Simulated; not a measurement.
# Calculated records

```
! title: Quasiparticle gap of InAs (honeycomb monolayer)
! method: G0W0 on HSE06, plane waves, PAW; PAW set soft_1 (and 1 further level or step)
! program: unnamed code
! settings of one run: cutoff 420 eV, 6×6×1 k-mesh, PAW set soft 1, empty bands 363, screening cutoff 54 eV, screening contour deformation, QP bands (v2, c2)
! cost: 2 runs, 11 min in all on 4 threads of Arm Neoverse V1, shared host (the runs of this entry)
! notes: In doubt: masses and optical values from hybrid runs of this build are listed as unsure (in some of the runs), which bears on the screening that GW takes from such a start. Values taken over the cell’s volume include its vacuum. The structure was relaxed with PBE. Limits: coarse mesh for a sheet; no spin-orbit coupling. Bands and cutoff are finite, so the gap is not at the basis limit. The miss can reach some tenths of an eV and take either sign; the mesh is an error of its own. The mesh in the plane is coarse for a sheet; gap and any exciton binding can still move on denser ones.
! HSE06 gap: 1.52 eV, indirect
! G0W0 gap on the mesh: 2.10 eV, from k = Γ to k = Γ
! GW settings: 6×6×1 mesh, 363 empty bands, screening to 54 eV, PAW set soft_1 files
! known limits: not at the basis limit; coarse mesh for a sheet; no spin-orbit coupling
CELL_PARAMETERS angstrom
4.35944 0.00000 0.00000
-2.17972 3.77539 0.00000
0.00000 0.00000 24.50000
ATOMIC_POSITIONS crystal
In 0.33333 0.66667 0.48649
As 0.66667 0.33333 0.51351
```

[Paths, hosts, dates, memory and timing lines, banners, echoed tables and standing remarks are left out of the program output.]

[Logs are printed without paths, hosts, clocks, repeated set-up lines and the standing remarks that a program may print on its own settings, such as how far it seeks lower states.]

[Runs of the session that timed out or met a known fault of the program may be left out.]

[Cells called generated may have been cut or substituted from an entry of the Crystallography Open Database or the Materials Project.]

[Hosts, paths, dates, database ids (printed as entryN), source tags and the programs' standing remarks are cut or masked in the printed files.]
